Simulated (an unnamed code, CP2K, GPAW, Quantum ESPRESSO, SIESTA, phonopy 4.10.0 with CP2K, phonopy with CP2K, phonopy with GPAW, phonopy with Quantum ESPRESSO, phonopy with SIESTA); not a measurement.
# GeBr2 (P-3m1): modes at Γ in several programs, part 3 of 3

Wanted: relaxed cell and Γ modes of GeBr2 (P-3m1), from more than one program.

Quantum ESPRESSO 7.5; DFT LDA, plane waves, GBRV ultrasoft pseudopotentials (first level; the others are named where they enter).

So far, highest optical zone-centre mode (no LO-TO term) (cm⁻¹): step 5 (from forces to phonons, Quantum ESPRESSO LDA (own cell)) 220; step 8 (force constants by phonopy, SIESTA LDA DZP (own cell)) 226; step 12 (from forces to phonons, GPAW LDA dzp) 234.

**16. Force constants by phonopy, CP2K GFN1-xTB**

Level of this step: GFN1-xTB tight binding, periodic (phonopy 4.10.0 with CP2K).

phonons.py reads:

```python
import numpy as np
import phonopy

ph = phonopy.load('phonopy_disp.yaml', produce_fc=False, is_nac=False)
f = np.load('forces.npy')
ph.forces = f - f.mean(axis=1, keepdims=True)
ph.produce_force_constants()
ph.symmetrize_force_constants()
ph.run_qpoints([[0, 0, 0]])
print('THz', np.round(ph.qpoints.frequencies[0], 3))
ph.set_irreps([0, 0, 0], degeneracy_tolerance=0.05)
ph.show_irreps()
```

Run with:

```
> python phonons.py
```

What it wrote:

```text
THz [-4.281 -4.281 -0.    -0.     0.     3.154  3.154  4.009  5.013]

-------------------------------
  Irreducible representations
-------------------------------
q-point: [0. 0. 0.]
Point group: -3m
Point group at q-point: -3m

Original rotation matrices:

     1         2         3         4         5         6
 --------  --------  --------  --------  --------  --------
  1  0  0  -1  0  0   0 -1  0   0  1  0  -1  1  0   1 -1  0
  0  1  0   0 -1  0   1 -1  0  -1  1  0  -1  0  0   1  0  0
  0  0  1   0  0 -1   0  0  1   0  0 -1   0  0  1   0  0 -1

     7         8         9        10        11        12
 --------  --------  --------  --------  --------  --------
[...]
Transformation matrix:

 1.000 -0.000  0.000
 0.000  1.000  0.000
 0.000  0.000  1.000

Rotation matrices after transformation matrix:

     E         i        C3        S6        C3        S6
 --------  --------  --------  --------  --------  --------
[...]
C2'       sgd       C2'       sgd       C2'       sgd
 --------  --------  --------  --------  --------  --------
[...]
1  0  0  -1  0  0   0 -1  0   0  1  0  -1  1  0   1 -1  0
  0  0 -1   0  0  1   0  0 -1   0  0  1   0  0 -1   0  0  1

Character table:

  1 (  -4.281): Eu
    ( 2,   0.0) ( 2, 180.0) ( 1, 180.0) ( 1,   0.0) ( 1, 180.0) ( 1,   0.0)
    ( 0,   0.0) ( 0,   0.0) ( 0,   0.0) ( 0,   0.0) ( 0,   0.0) ( 0,   0.0)

  3 (  -0.000): Not found. Try adjusting tolerance value in IRREPS.
    ( 3,   0.0) ( 3, 180.0) ( 0,   0.0) ( 0,   0.0) ( 0,   0.0) ( 0,   0.0)
[...]
6 (   3.154): Eg
[...]
8 (   4.009): A1g
[...]
9 (   5.013): A2u
    ( 1,   0.0) ( 1, 180.0) ( 1,   0.0) ( 1, 180.0) ( 1,   0.0) ( 1, 180.0)
    ( 1, 180.0) ( 1,   0.0) ( 1, 180.0) ( 1,   0.0) ( 1, 180.0) ( 1,   0.0)
```

Numbers from this step:

* highest optical zone-centre mode (no LO-TO term): 167.2 cm⁻¹
* lowest optical zone-centre mode: -142.8 cm⁻¹

No LO-TO term; unit eigenvectors of the mass-weighted matrix. The modes at Γ (shares of kinetic energy by element, %) (negative means imaginary):

| mode | frequency (cm⁻¹) | Ge % | Br % |
| --- | --- | --- | --- |
| 1 | -142.8 | 69 | 31 |
| 2 | -142.8 | 69 | 31 |
| 3 | 0.0 | 31 | 69 |
| 4 | 0.0 | 31 | 69 |
| 5 | 0.0 | 31 | 69 |
| 6 | 105.2 | 0 | 100 |
| 7 | 105.2 | 0 | 100 |
| 8 | 133.7 | 0 | 100 |
| 9 | 167.2 | 69 | 31 |

Displacements in mode 1 (-142.8 cm⁻¹), the largest set to 1:
```
Ge1 -0.24  1.00  0.00
Br2  0.11 -0.45  0.00
Br3  0.11 -0.45  0.00
```

Displacements in mode 9 (167.2 cm⁻¹), the largest set to 1:
```
Ge1  0.00  0.00  1.00
Br2  0.00  0.00 -0.45
Br3  0.00  0.00 -0.45
```

The highest optical mode goes from 220 cm⁻¹ in the first level to 167 cm⁻¹ in the same cell, which was relaxed with LDA and not with GFN1-xTB. An imaginary mode of 143i cm⁻¹ appears.

**17. Side by side: Quantum ESPRESSO LDA GBRV ultrasoft 45 (own cell) and CP2K GFN1-xTB**

Modes are paired by rank here, not by symmetry.

Worked out from the results:

* root-mean-square difference: 131.9 cm⁻¹
* largest difference: 225.3 cm⁻¹

Mode numbers are those of the first run; the acoustic modes at Γ are left out. Frequencies side by side, by row:

| q (reciprocal lattice) | mode | Quantum ESPRESSO LDA GBRV ultrasoft 45 (own cell) (cm⁻¹) | CP2K GFN1-xTB (cm⁻¹) |
| --- | --- | --- | --- |
| 0 0 0 | 4 | 82.5 | -142.8 |
| 0 0 0 | 5 | 82.5 | -142.8 |
| 0 0 0 | 6 | 108.4 | 105.2 |
| 0 0 0 | 7 | 108.4 | 105.2 |
| 0 0 0 | 8 | 132.7 | 133.7 |
| 0 0 0 | 9 | 220.2 | 167.2 |

The largest difference on the solved modes is 225.3 cm⁻¹, 102 % of the first level's highest frequency, between 82 and 143i cm⁻¹ as paired by rank.

**18. The ladder**

Results are set side by side.

Optical modes at the zone centre, no LO-TO term. Levels:

| level | volume (Å³/atom) | highest (cm⁻¹) | median (cm⁻¹) | lowest optical (cm⁻¹) | imaginary modes |
| --- | --- | --- | --- | --- | --- |
| Quantum ESPRESSO LDA GBRV ultrasoft 45 (own cell) | 88.27 | 220.2 | 108.4 | 82.5 | 0 |
| SIESTA LDA DZP (own cell) | 89.95 | 226 | 107.9 | 93.1 | 0 |
| GPAW LDA dzp | 88.27 | 234.5 | 104.2 | 77.3 | 0 |
| CP2K GFN1-xTB | 88.27 | 167.2 | 105.2 | -142.8 | 2 |

The highest mode spans 167.2 to 234.5 cm⁻¹ over the rows.

**19. Outcome**

```yaml
space_group_after_relaxation: P-3m1
highest_and_lowest_optical_mode_quantum_espresso_lda_gbrv_ultrasoft_45_own_cell: 220 and 82 cm⁻¹
highest_and_lowest_optical_mode_siesta_lda_dzp_own_cell: 226 and 93 cm⁻¹
highest_and_lowest_optical_mode_gpaw_lda_dzp: 234 and 77 cm⁻¹
highest_and_lowest_optical_mode_cp2k_gfn1_xtb: 167 and -143 cm⁻¹
highest_optical_zone_centre_mode_no_lo_to_term_first_level: 220.2 cm⁻¹
```

With Quantum ESPRESSO LDA the optical modes of GeBr2 at the zone centre run from 82 to 220 cm⁻¹, so it is stable at Γ. In the first level's cell, GPAW LDA dzp misses Quantum ESPRESSO LDA GBRV ultrasoft 45 by 3.7 %, and CP2K GFN1-xTB, the farthest, misses it by 60 % of its highest frequency (root mean square). Each in its own relaxed cell, SIESTA LDA DZP misses Quantum ESPRESSO LDA GBRV ultrasoft 45 by 3.0 % of its highest frequency (root mean square). Of the further levels SIESTA LDA DZP (own cell) and GPAW LDA dzp stand closest, 4.9 % apart by the same measure. Imaginary modes count as negative numbers here; near zero a small change of the force constants moves a frequency far, so these shares overstate differences in soft modes and another measure could rank the levels otherwise. The forces of GPAW LDA dzp don't sum to zero, a ripple of the grid, which takes part in the differences above. Where modes are paired by rank, a crossing of modes can hide larger changes than these shares show. Only CP2K GFN1-xTB has imaginary modes at the zone centre. Fitted and semiempirical models are trusted only near the systems that they were fitted to. These are harmonic frequencies at zero temperature: anharmonic shifts and linewidths and thermal expansion are left out. The sheet is repeated along c with vacuum between and no cut of the Coulomb interaction. The unnamed code's run uses PAW files made for PBE under another functional. The sheet was typed on a prototype.

Wall times in the study that this comes from, which may hold more runs than are used here (GeBr2, 3 atoms), on shared hosts:

| program | run | level | k-mesh | cutoff | basis | supercell | hardware | wall time |
| --- | --- | --- | --- | --- | --- | --- | --- | --- |
| unnamed code | SCF | LDA | 6×6×1 | 420 eV | – | – | 2 threads of Arm Neoverse N1 | 2.6 s |

[Host names and launcher messages were left out of these logs when they were recorded.]

[Logs are printed without paths, hosts, clocks, repeated set-up lines and the standing remarks that a program may print on its own settings, such as how far it seeks lower states.]

[Hosts, paths, dates, database ids (printed as entryN), source tags and the programs' standing remarks are cut or masked in the printed files.]
